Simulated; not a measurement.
# Ta(100) / 1 × (1 Mo(100), 1 Ta(100)) / Ta(100): do interface resistances add?

Do coherent reflections add up in Ta(100) / 1 × (1 Mo(100), 1 Ta(100)) / Ta(100)?

Method: plane-wave DFT, PBE, PAW files; ballistic transport by layer matching (Landauer), zero bias; PAW set soft_1.

## Step 1: The structure

The cell holds 12 atoms: 11 Ta and 1 Mo. Cell: a = 3.303 Å, b = 3.303 Å, c = 19.593 Å, α = 90.0°, β = 90.0°, γ = 90.0°. It derives from Ta and Mo. Regions: lead, 11 atoms (11 Ta); films, 1 atom (1 Mo). The structure is stacked along c, and the current runs across the ab planes.

## Step 2: With 1 film

The film is laid into the lead at the lead's in-plane lattice, and the cell closes on the lead's own image. The mesh across the current, 22×22, is finer than the density's, because channels open and close sharply across the zone. Energies from -1 to 1 eV in steps of 0.036 eV cover the slope of the Fermi function at 300 K, so the program can form a conductance.

input.yaml

```yaml
crystal:
  lattice:
    - [3.30256, 0.0, 0.0]
    - [0.0, 3.30256, 0.0]
    - [0.0, 0.0, 19.592838411]
  atoms:
    - { symbol: Ta, position: [0.0, 0.0, 0.0421398872] }
    - { symbol: Ta, position: [0.5, 0.5, 0.1264196615] }
    - { symbol: Ta, position: [0.0, 0.0, 0.2106994359] }
    - { symbol: Ta, position: [0.5, 0.5, 0.2949792102] }
    - { symbol: Ta, position: [0.0, 0.0, 0.3792589845] }
    - { symbol: Mo, position: [0.5, 0.5, 0.4578601128] }
    - { symbol: Ta, position: [0.0, 0.0, 0.5364612411] }
    - { symbol: Ta, position: [0.5, 0.5, 0.6207410155] }
    - { symbol: Ta, position: [0.0, 0.0, 0.7050207898] }
    - { symbol: Ta, position: [0.5, 0.5, 0.7893005641] }
    - { symbol: Ta, position: [0.0, 0.0, 0.8735803385] }
    - { symbol: Ta, position: [0.5, 0.5, 0.9578601128] }
kpoints:
  mp_grid: { grid: [11, 11, 2] }
hamiltonian:
  xc: pbe
  pseudopotentials: { kind: paw, paw: { folder: soft_1 } }
scf:
  occupations: { method: fermi_dirac, width: 0.1 }
output:
  transmission: { leads: [[0, 1]], kmesh: [22, 22], e_range: [-1.0, 1.0], de: 0.036 }
  write_potential: true
  write_density: true
  volumetric_format: npy
  elf: true
```

On the command line:

```
$ dft run input.yaml --threads 4 --pin off --max-ram 8192MiB --backend cpu --events-out ev --progress --plain --runs-dir out
```

Numbers of over 12 decimals in the logs are rounded to 6 here.

What it wrote:

```text
Engine: dft, x86_64-unknown-linux-gnu
Pseudopotentials: kind: paw
Pseudopotential: Ta, paw, valence charge 13, recommended cutoff 420 eV (normal), soft_1/Ta.paw
Pseudopotential: Mo, paw, valence charge 14, recommended cutoff 420 eV (normal), soft_1/Mo.paw
Functional definition: PBE
  parameter kappa = 0.804
  parameter beta = 0.066725
  exchange = pbe_x(kappa = kappa, mu = beta*pi^2/3)
  correlation = pbe_c(beta = beta)
Crystal: 12 atoms, lattice volume = 213.697 Å³
Basis set: ecut = 420 eV, 4201 PW (Γ)
Bands: 95, of which v1, the nominal top of the filled ones, is band 79 counted from 1 (78 counted from 0)
Symmetry: 16 space group operations
Space group: P4/mmm (ITA 123), of the structure as read, at distance tolerance 6.0e-5 Å
k-points: 42 of 242
Non-local potential: Ta, projectors of the file, l = 0: 3, l = 1: 2, l = 2: 2, l = 3: 1
Non-local potential: Mo, projectors of the file, l = 0: 3, l = 1: 2, l = 2: 2, l = 3: 1
PAW form: soft (Blöchl's): semilocal exchange-correlation on the pseudo side does not see the compensation charge
PAW one-centre angular grid: Ta, 590 points (default); XC on 64 Gauss nodes
PAW one-centre angular grid: Mo, 590 points (default); XC on 64 Gauss nodes
Initial density: superposition of atomic densities (chi_scale 0.1, normalization cell, long waves of neutral atoms (reshape's long-wave potential 4.34 eV rms, cloud 3.24 Å wide))
Initial wavefunctions: pseudopotential atomic-orbital guess
Functional: x = pbe(κ = 0.804, μ = 0.219515), c = pbe(β = 0.066725)
SCF iter   1: F=—  HF=-114237.871997 eV  |F-HF|=—  |Δ(HF+E_count)|=         —  Δρ=1.22e-1  dr2=6.01e2  ethr=3.10e-3  ⟨swp⟩=5.5  Hψ=15418  notcnv=0  defer=9
preconditioner: auto → Kerker (q_TF=auto, 2.592 Å⁻¹)  [metal: Δε(μ)=0.007 eV  Ē_g=4.624 eV  σ=0.100 eV  W_gap=0.02  n_scr=60 (ndim 8)  ℏωp=19.8 eV  f_vac=0.000  D(μ)=9.32/eV (n_scr^D=88)]
SCF iter   2: F=—  HF=-114222.692061 eV  |F-HF|=—  |Δ(HF+E_count)|=    1.52e1  Δρ=3.20e-2  dr2=1.03e1  ethr=3.10e-3  ⟨swp⟩=6.3  Hψ=13775  notcnv=0  defer=47
SCF iter   3: F=—  HF=-114222.383545 eV  |F-HF|=—  |Δ(HF+E_count)|=   3.09e-1  Δρ=1.96e-2  dr2=2.11e0  ethr=3.10e-3  ⟨swp⟩=1.6  Hψ=4846  notcnv=0  defer=42
SCF iter   4: F=—  HF=-114222.191841 eV  |F-HF|=—  |Δ(HF+E_count)|=   1.92e-1  Δρ=2.88e-3  dr2=8.02e-2  ethr=1.34e-3  ⟨swp⟩=2.9  Hψ=6139  notcnv=0  defer=47
SCF iter   5: F=—  HF=-114222.188134 eV  |F-HF|=—  |Δ(HF+E_count)|=   3.71e-3  Δρ=7.50e-4  dr2=2.12e-3  ethr=5.11e-5  ⟨swp⟩=2.0  Hψ=4147  notcnv=0  defer=47
SCF iter   6: F=—  HF=-114222.188084 eV  |F-HF|=—  |Δ(HF+E_count)|=   4.98e-5  Δρ=1.34e-4  dr2=4.28e-5  ethr=1.35e-6  ⟨swp⟩=2.1  Hψ=5090  notcnv=0  defer=47
SCF iter   7: F=—  HF=-114222.188298 eV  |F-HF|=—  |Δ(HF+E_count)|=   2.14e-4  Δρ=2.38e-5  dr2=2.73e-6  ethr=2.73e-8  ⟨swp⟩=2.1  Hψ=6665  notcnv=0  defer=47
SCF iter   8: F=-114222.188298 eV  HF=-114222.188298 eV  |F-HF|=9.97e-9  |Δ(HF+E_count)|=   7.04e-8  Δρ=3.58e-6  dr2=2.45e-8  ethr=6.37e-11  ⟨swp⟩=10.1  Hψ=15777  notcnv=0
SCF 1 converged in 8 iterations: F = -114222.188298 eV  dr2 = 2.45e-8
  greatest PAW one-centre occupation: 0.999 electrons in one spin orbital (limit 2), on the Ta atom at site 6 (counted from 0), in its partial waves of l = 0
transmission: 294 of 2886 steps passed
transmission: 582 of 2886 steps passed
[...]
transmission: 2886 of 2886 steps passed
SCF converged after 8 iterations
Free energy (F): -114222.188298 eV
Harris-Foulkes:  -114222.188298 eV  (|F-HF|=9.97e-9)
Internal energy: -114221.720389 eV  (E = F + TS)
E sigma→0 (E₀):  -114221.954343 eV
Entropy (-TS):   -0.467909 eV (-38.992 meV/atom)
Fermi energy:    18.666623 eV
--- Per-component energies (eV) ---
  E_band       = -1213.694184
  E_kinetic    = 4751.740199
  E_local      = -6970.333944  (includes V_loc(G=0)·N_el)
  E_nonlocal   = 28.407195
  E_hartree    = 2530.610797
  E_xc         = -3710.694203
  E_vxc        = -2790.653260  (∫ρ·V_xc dr)
  E_paw        = -94563.380867  (= ΣΔE_a)
  E_vpaw       = -1294.074387  (= ΣTr[D̂ρ^β])
  E_aug_tail   = 0.001079  (compensation charges beyond the density's cutoff)
  E_ewald      = -16288.070645
  E_smearing   = -0.467909  (= −TS)
  E_closure    = -0.000000  (closes the sum)
  Σ components = -114222.188298   (vs F -114222.188298, Δ=0.00e0)
--- Band table (eV; the first three rows and the last of 42) ---
  k-point 0: bands = [... 75 lower, 19.3344, 19.3877, 19.3877, 19.5053, 19.6079, 19.6766, 19.7016, 19.7767, ... 12 higher]
  k-point 1: bands = [... 75 lower, 19.3626, 19.3626, 19.4639, 19.4777, 19.4777, 19.4883, 19.4883, 19.8209, ... 12 higher]
  k-point 2: bands = [... 75 lower, 19.1852, 19.2437, 19.3284, 19.3492, 19.4672, 19.8560, 19.9777, 20.0193, ... 12 higher]
  k-point 41: bands = [... 75 lower, 17.7422, 18.6435, 18.6919, 18.7571, 18.7903, 19.7380, 19.7798, 19.7934, ... 12 higher]
--- Transmission ---
  basis      : 97 plane waves across, 37 finite elements along
  points     : 78, standing for a mesh of 22 x 22
  filling    : by the input's occupations and mesh, since the crystals that have channels conduct as metals do. If one of these is a semiconductor, that mesh has misplaced its level
  energies   : 56 from -1.000000 to 0.980000 eV about the Fermi level, 0.036000 eV apart; the leads are filled to 0.000000 eV, and channels, transmission and decay are at 0.008000 eV
  crystal 0  : Ta1, at the sites [0, 1], period 1.6513 Å, over 18.16 Å; its Hamiltonian steps by up to 5.8 meV
    offset         : up to 0.0000 Å between an atom of the period and one for which it stands
    filled         : 20.7 meV over the level at which it is neutral
    channels       : 2.526860e0 a spin
    conductance    : 1.8011e15 S/m² at 300 K; may be off by some 0.0 % by where its bands' edges are placed, 3.9 % from the k-mesh, 1.6 % from the distance to neutral
    slowest decay  : 0.0800 /Å at (0.3182, 0.3182)
  junction   : crystal 0 to crystal 0, -0.70 to 17.24 Å
    transmission   : 1.967928e0 a spin
    conductance    : 1.4100e15 S/m² at 300 K (1.4407e15 on every other point, 1.4075e15 on every other energy)
    error estimate : 0.2 % from the energy spacing and 0.0 % from band edges of the leads and from resonances (wavevectors taken as independent; lower de), 4.3 % from the k-mesh, 1.4 % from the steps of its leads' Hamiltonians or their offsets (lay more layers), 1.3 % from the distance to neutral
    resistance     : 1.5402e-4 Ω µm² beyond half of each lead's own
```

Wall time 1.7 min (4 threads of Intel Xeon 6975P-C (Granite Rapids), shared host); peak memory 1.2 GiB; 6.3 min of CPU time.

The column dr2 measures how far the density is from self-consistency, as an energy; F and HF (Harris–Foulkes) agree once it is small.

This step gave:

```yaml
free_energy: -114222.1883 eV
energy_at_zero_smearing: -114221.9543 eV
fermi_energy: 18.67 eV
cell_area: 10.91 Å²
step_of_the_lead_s_potential: 5.8 meV
ballistic_conductance_of_the_lead: 1.80e15 S/m²
estimated_errors_of_the_lead_s_conductance: 0, 3.9, 1.6 % (band edges, k-mesh, distance from neutral)
lead_conductance_per_cell: 2.535 G₀
conductance_of_the_junction: 1.41e15 S/m²
junction_conductance_per_cell: 1.985 G₀
estimated_errors_of_the_junction_s_conductance: 0.2, 0, 4.3, 1.4, 1.3 % (energy step, band edges, k-mesh, leads' steps, distance from neutral)
area_resistance_that_the_stack_adds_contact_term_taken_off_spin_by_spin: 0.1540 fΩ m²
```

Per spin. Table of transmission, zone mean by energy, zero at the Fermi level:

| energy (eV) | transmission, zone mean |
| --- | --- |
| -1.000 | 1.60 |
| -0.964 | 1.60 |
| -0.892 | 1.57 |
| -0.856 | 1.60 |
| -0.784 | 1.73 |
| -0.748 | 1.73 |
| -0.676 | 1.71 |
| -0.640 | 1.75 |
| -0.568 | 1.78 |
| -0.532 | 1.83 |
| -0.460 | 1.91 |
| -0.424 | 1.97 |
| -0.352 | 2.20 |
| -0.316 | 2.27 |
| -0.280 | 2.31 |
| -0.244 | 2.29 |
| -0.208 | 2.28 |
| -0.136 | 2.16 |
| -0.100 | 2.11 |
| -0.028 | 2.02 |
| 0.008 | 1.97 |
| 0.080 | 1.88 |
| 0.116 | 1.81 |
| 0.188 | 1.68 |
| 0.224 | 1.66 |
| 0.296 | 1.59 |
| 0.332 | 1.52 |
| 0.404 | 1.44 |
| 0.440 | 1.38 |
| 0.512 | 1.27 |
| 0.548 | 1.24 |
| 0.620 | 1.13 |
| 0.656 | 1.09 |
| 0.728 | 0.976 |
| 0.764 | 0.955 |
| 0.836 | 0.929 |
| 0.872 | 0.908 |
| 0.944 | 0.866 |
| 0.980 | 0.829 |

Per spin. The open channels, zone mean, lead by energy, zero at the Fermi level:

| energy (eV) | open channels, zone mean, lead |
| --- | --- |
| -1.000 | 2.20 |
| -0.928 | 2.12 |
| -0.856 | 2.11 |
| -0.784 | 2.31 |
| -0.712 | 2.21 |
| -0.676 | 2.23 |
| -0.604 | 2.38 |
| -0.532 | 2.44 |
| -0.460 | 2.51 |
| -0.388 | 2.96 |
| -0.316 | 3.07 |
| -0.244 | 3.04 |
| -0.172 | 2.82 |
| -0.100 | 2.68 |
| -0.028 | 2.60 |
| 0.008 | 2.53 |
| 0.080 | 2.38 |
| 0.152 | 2.19 |
| 0.224 | 2.14 |
| 0.296 | 2.00 |
| 0.368 | 1.85 |
| 0.440 | 1.77 |
| 0.512 | 1.62 |
| 0.584 | 1.49 |
| 0.656 | 1.26 |
| 0.692 | 1.14 |
| 0.764 | 1.02 |
| 0.836 | 1.01 |
| 0.908 | 0.946 |
| 0.980 | 0.955 |

Transmission over k1 and k2. At 0.0080 eV from the Fermi level.

Ten even steps from '_' (0.00) to '@' (4.20):
```
========::====**%%%%%%%%%%%%%%**====::======
======--..__==****%%%%@@%%%%****==__..--====
====--::____::****@@@@@@@@@@****::____::--==
::::..____::::::::@@@@@@@@@@::::::::____..::
====____::::::::--++++++++++--::::::::____==
======::::::::----++======++----::::::::====
==******::::----++----------++----::::******
%%%%****::----++::::......::::++----::****%%
%%%%%%@@@@++++--::__________::--++++@@@@%%%%
%%%%%%@@@@++==--..__________..--==++@@@@%%%%
%%%%@@@@@@++==--..____::____..--==++@@@@@@%%
%%%%%%@@@@++==--..__________..--==++@@@@%%%%
%%%%%%@@@@++++--::__________::--++++@@@@%%%%
%%%%****::----++::::......::::++----::****%%
==******::::----++----------++----::::******
======::::::::----++======++----::::::::====
====____::::::::--++++++++++--::::::::____==
::::..____::::::::@@@@@@@@@@::::::::____..::
====--::____::****@@@@@@@@@@****::____::--==
======--..__==****%%%%@@%%%%****==__..--====
========::====**%%%%%%%%%%%%%%**====::======
========::======%%%%%%%%%%%%%%======::======
```
Columns: k1 (b1) from -0.5 to 0.455; rows upwards: k2 (b2) from -0.5 to 0.455.

Open channels over k1 and k2. At 0.0080 eV from the Fermi level.

Ten even steps from '_' (0.00) to '@' (5.00):
```
==============**%%%%%%%%%%%%%%**============
========::__==**%%%%%%@@%%%%%%**==__::======
======::::__::****@@@@@@@@@@****::__::::====
====::::__::::::==@@@@@@@@@@==::::::__::::==
====____::::::====**********====::::::____==
======::::::::====**********====::::::::====
==******::======**************======::******
%%%%%%**======******************======**%%%%
%%%%%%@@@@********::::::::::********@@@@%%%%
%%%%%%@@@@********::::::::::********@@@@%%%%
%%%%@@@@@@********::::::::::********@@@@@@%%
%%%%%%@@@@********::::::::::********@@@@%%%%
%%%%%%@@@@********::::::::::********@@@@%%%%
%%%%%%**======******************======**%%%%
==******::======**************======::******
======::::::::====**********====::::::::====
====____::::::====**********====::::::____==
====::::__::::::==@@@@@@@@@@==::::::__::::==
======::::__::****@@@@@@@@@@****::__::::====
========::__==**%%%%%%@@%%%%%%**==__::======
==============**%%%%%%%%%%%%%%**============
================%%%%%%%%%%%%%%==============
```
Columns: k1 (b1) from -0.5 to 0.455; rows upwards: k2 (b2) from -0.5 to 0.455.

Valence density in the ca plane at fractional y = 0.500, with atoms of Ta and Mo within 0.2 Å of it. It is the smooth field of the valence electrons, not physical close to the nuclei.

Ten even steps from '0' (0.2 e/Å³) to '9' (6.9 e/Å³), each cell a mean:
```
00000000000000000000000000000000000000000000
00000000000000000000000000000000000000000000
00000242000000243100001342000001332000001332
00002565200001566200002796200003664100003665
00002656200002656300003897200004655100003656
00001454100001454100001564100002553000002554
00000111000000111000000111000000110000000111
00000000000000000000000000000000000000000000
00000000000000000000000000000000000000000000
```
Columns run along c (16.0 Å, from fractional 0.01 to 0.83 of the cell), rows up along a (3.3 Å). Atoms in or near the plane, at fractional coordinates: Ta at (0.13, 0.50), Ta at (0.29, 0.50), Mo at (0.46, 0.50), Ta at (0.62, 0.50), Ta at (0.79, 0.50).

Electrostatic potential energy in the ca plane at fractional y = 0.500, with atoms of Ta and Mo within 0.2 Å of it. With pseudopotentials it is smooth inside the atoms' cores, unlike the true potential.

Ten even steps from '0' (-46 eV) to '9' (20 eV), each cell a mean:
```
99999999999999999999999999999999999999999999
99999878999999878899999878999998778999998778
99997434799997434699996324799986335899986435
89985101489985101489983000489973002699974102
89984000489985100489983000489973001689973001
89986312689996312589985102699985213799985213
99998656899998656899998656899997657899997656
99999989999999989999999999999999989999999989
99999999999999999999999999999999999999999999
```
Columns run along c (16.0 Å, from fractional 0.01 to 0.83 of the cell; values clipped at the 3rd and 97th percentile), rows up along a (3.3 Å). Atoms in or near the plane, at fractional coordinates: Ta at (0.13, 0.50), Ta at (0.29, 0.50), Mo at (0.46, 0.50), Ta at (0.62, 0.50), Ta at (0.79, 0.50).

ELF in the ca plane at fractional y = 0.500, with atoms of Ta and Mo within 0.2 Å of it. It is the smooth field of the valence electrons, not physical close to the nuclei.

Ten even steps from '0' (0.17) to '9' (0.71), each cell a mean:
```
55555212555455312565444212444564213554554213
46641111146641111145531000145531110256631110
15512898315522798314513776225415997126414897
03306948703306948702306979503219759404218749
03207807702306806812207869503129419503119519
04414989504414989613415998414317999315317989
36631454126631354125521333136522453146522453
55553000355553100355542000345552001455552001
64466434664456534664345434543566445654466435
```
Columns run along c (16.0 Å, from fractional 0.01 to 0.83 of the cell), rows up along a (3.3 Å). Atoms in or near the plane, at fractional coordinates: Ta at (0.13, 0.50), Ta at (0.29, 0.50), Mo at (0.46, 0.50), Ta at (0.62, 0.50), Ta at (0.79, 0.50).

The lead's potential steps by 5.8 meV from period to period, small in itself. The program estimates the junction's conductance to 4.3 % from the k-mesh, 1.3 % from the leads' distance from neutral and 1.4 % from their steps.

By hand: 1/G − 1/G_lead = 1/1.41 − 1/1.801 = 0.154 fΩ m² with G in 10¹⁵ S/m².

## Step 3: With 2 films, bilayers 2

The stack now holds 2 films; the k-mesh follows the cell, and the energies span -0.27 to 0.27 eV.

System of this step: Ta(100) / 2 × (1 Mo(100), 1 Ta(100)) / Ta(100). The cell holds 14 atoms: 12 Ta and 2 Mo. Its edges and angles: a = 3.303 Å, b = 3.303 Å, c = 22.673 Å, α = 90.0°, β = 90.0°, γ = 90.0°. It derives from Ta and Mo. Regions: lead, 11 atoms (11 Ta); films, 3 atoms (2 Mo and 1 Ta). The structure is stacked along c, and the current runs across the ab planes.

input.yaml

```yaml
crystal:
  lattice:
    - [3.30256, 0.0, 0.0]
    - [0.0, 3.30256, 0.0]
    - [0.0, 0.0, 22.672876822]
  atoms:
    - { symbol: Ta, position: [0.0, 0.0, 0.0364153171] }
    - { symbol: Ta, position: [0.5, 0.5, 0.1092459514] }
    - { symbol: Ta, position: [0.0, 0.0, 0.1820765857] }
    - { symbol: Ta, position: [0.5, 0.5, 0.25490722] }
    - { symbol: Ta, position: [0.0, 0.0, 0.3277378543] }
    - { symbol: Mo, position: [0.5, 0.5, 0.3956612686] }
    - { symbol: Ta, position: [0.0, 0.0, 0.4635846829] }
    - { symbol: Mo, position: [0.5, 0.5, 0.5315080971] }
    - { symbol: Ta, position: [0.0, 0.0, 0.5994315114] }
    - { symbol: Ta, position: [0.5, 0.5, 0.6722621457] }
    - { symbol: Ta, position: [0.0, 0.0, 0.74509278] }
    - { symbol: Ta, position: [0.5, 0.5, 0.8179234143] }
    - { symbol: Ta, position: [0.0, 0.0, 0.8907540486] }
    - { symbol: Ta, position: [0.5, 0.5, 0.9635846829] }
kpoints:
  mp_grid: { grid: [11, 11, 2] }
hamiltonian:
  xc: pbe
  pseudopotentials: { kind: paw, paw: { folder: soft_1 } }
scf:
  occupations: { method: fermi_dirac, width: 0.1 }
output:
  transmission:
    leads: [[0, 1]]
    kmesh: [22, 22]
    e_range: [-0.27, 0.27]
    de: 0.036
  write_potential: true
  write_density: true
  volumetric_format: npy
```

What it wrote:

```text
[...]
Crystal: 14 atoms, lattice volume = 247.291 Å³
Basis set: ecut = 420 eV, 4915 PW (Γ)
Bands: 111, of which v1, the nominal top of the filled ones, is band 92 counted from 1 (91 counted from 0)
Symmetry: 16 space group operations
[...]
k-points: 42 of 242
[...]
--- Transmission ---
  basis      : 97 plane waves across, 43 finite elements along
  points     : 78, standing for a mesh of 22 x 22
[...]
filled         : 15.7 meV over the level at which it is neutral
    channels       : 2.493802e0 a spin
[...]
slowest decay  : 0.0816 /Å at (0.3182, 0.3182)
  junction   : crystal 0 to crystal 0, -0.70 to 20.32 Å
    transmission   : 1.769326e0 a spin
[...]
resistance     : 2.3869e-4 Ω µm² beyond half of each lead's own
[key lines of the parts left out:]
SCF converged after 10 iterations
Free energy (F): -129111.815812 eV
Fermi energy:    18.773998 eV
```

Elapsed: 60 s, on 4 threads; peak memory 1.4 GiB.

This step gave:

| Property | Result |
| --- | --- |
| free energy | -129111.8158 eV |
| energy at zero smearing | -129111.5595 eV |
| Fermi energy | 18.77 eV |
| step of the lead's potential | 7.1 meV |
| ballistic conductance of the lead | 1.81e15 S/m² |
| estimated errors of the lead's conductance | 0, 3.9, 1.2 % (band edges, k-mesh, distance from neutral) |
| lead conductance per cell | 2.545 G₀ |
| conductance of the junction | 1.26e15 S/m² |
| junction conductance per cell | 1.778 G₀ |
| estimated errors of the junction's conductance | 0.1, 0, 4.6, 1.5, 0.9 % (energy step, band edges, k-mesh, leads' steps, distance from neutral) |
| area resistance that the stack adds (contact term taken off, spin by spin) | 0.2387 fΩ m² |

Per spin. Table of transmission, zone mean by energy, zero at the Fermi level:

| energy (eV) | transmission, zone mean |
| --- | --- |
| -0.270 | 1.97 |
| -0.234 | 1.94 |
| -0.198 | 1.94 |
| -0.162 | 1.92 |
| -0.126 | 1.89 |
| -0.090 | 1.86 |
| -0.054 | 1.83 |
| -0.018 | 1.80 |
| 0.018 | 1.77 |
| 0.054 | 1.71 |
| 0.090 | 1.66 |
| 0.126 | 1.59 |
| 0.162 | 1.52 |
| 0.198 | 1.50 |
| 0.234 | 1.48 |
| 0.270 | 1.44 |

The conductance of the junction is 1.3e15 S/m², 10 % under the 1.4e15 S/m² of the last finished run.

(Continued in part 2 of 2.)

[Logs are printed without paths, hosts, clocks, repeated set-up lines and the standing remarks that a program may print on its own settings, such as how far it seeks lower states.]

[Hosts, paths, dates, database ids (printed as entryN), source tags and the programs' standing remarks are cut or masked in the printed files.]
